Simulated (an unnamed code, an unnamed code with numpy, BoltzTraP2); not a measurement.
# TlCuI2 (invented, started as CuAu-ordered zincblende): Seebeck coefficient, 600 K against p-type doping, fitted and tested on a withheld row

System: TlCuI2 (invented, started as CuAu-ordered zincblende), 1 Cu, 1 Tl and 2 I in the cell, space group P-4m2. Cell as run: a = 4.542, b = 4.542, c = 7.863 Å, angles 90.0, 90.0, 90.0°, 4 atoms. From the study “Band extrema and thermoelectric coefficients of TlCuI2 (invented, started as CuAu-ordered zincblende)”.

Method: DFT PBE, scalar-relativistic, plane waves, PAW (unnamed code). Settings shared by all rows: cutoff 420 eV. Semilocal functionals usually give gaps that are too small, and light masses that are too light along with them. Spin–orbit coupling is left out, which can shift and split bands of the heavier elements. The structure was built on a prototype and is not known to exist; its stability against other structures was not tested.

Boltzmann transport in rigid bands with a constant relaxation time, without phonon drag. Mean of the diagonal.

Computed values, one withheld:

```csv
p-type doping (cm⁻³),"Seebeck coefficient, 600 K (μV/K)"
1.000e17,794.1
1.000e18,?
3.000e18,530.7
1.000e19,427.3
3.000e19,333.5
1.000e20,233.1
3.000e20,150.1
1.000e21,85.8
```

Fit the rows given and predict the Seebeck coefficient, 600 K at p-type doping = 1.000e18 cm⁻³.

**Law.** For a non-degenerate semiconductor the Seebeck coefficient moves by (k/e) ln 10 = 198 μV/K for each decade of carriers, a straight line in log10 n. Only rows with |S| over 200 μV/K (a picked bound, near the onset of degeneracy) and past any maximum of |S| are used. In symbols, S = c0 + c1 log10 n, with Seebeck coefficient, 600 K in μV/K.

**Fit.** Least squares on 5 rows: the means are 18.7908 for log10 n and 463.74 for the value; the sums about the means are Sxx = 5.28223 and Sxy = -988.505. So c1 = Sxy/Sxx = -187.138 and c0 = 463.74 − c1 × 18.7908 = 3980.2.

```csv
p-type doping (cm⁻³),log10 n,computed,fit,computed − fit
1.000e17,17,794.1,798.85,-4.75
3.000e18,18.477,530.7,522.45,8.25
1.000e19,19,427.3,424.58,2.72
3.000e19,19.477,333.5,335.31,-1.81
1.000e20,20,233.1,237.44,-4.34
```

The slope is -187 μV/K a decade, 94 % of the non-degenerate 198.

**Prediction.** At p-type doping = 1.000e18 cm⁻³, log10 n = 18, so the law predicts 611.72 μV/K. The computed value is 625.0 μV/K, 13.28 above the prediction (2.2 % of it). The row lies between fitted rows, so this is an interpolation. The miss is 2.7 times the rms residual of the fit, 4.90.

Wall times in the study that this comes from, which may hold more runs than are used here (unnamed code, PBE, TlCuI2, 4 atoms, cutoff 420 eV), all on 2 threads of Arm Neoverse V2, shared host:

| run | k-mesh | dense mesh | runs | wall time |
| --- | --- | --- | --- | --- |
| SCF | 4×4×4 | – | 1 | 3.7 s |
| cell relaxation | 4×4×4 | – | 1 | 47 s |
| cell relaxation | 6×6×4 | – | 2 | 27 to 34 s each |
| SCF, dense-mesh levels and bands, from a saved state | 6×6×4 | 14×14×8 | 1 | 58 s |
| SCF and states at listed k-points, from a saved state | 6×6×4 | – | 1 | 71 s |

[Launcher and loader lines and one remark on files are left out of these logs.]

[Logs are printed without paths, hosts, clocks, repeated set-up lines and the standing remarks that a program may print on its own settings, such as how far it seeks lower states.]

[Hosts, paths, dates, database ids (printed as entryN), source tags and the programs' standing remarks are cut or masked in the printed files.]
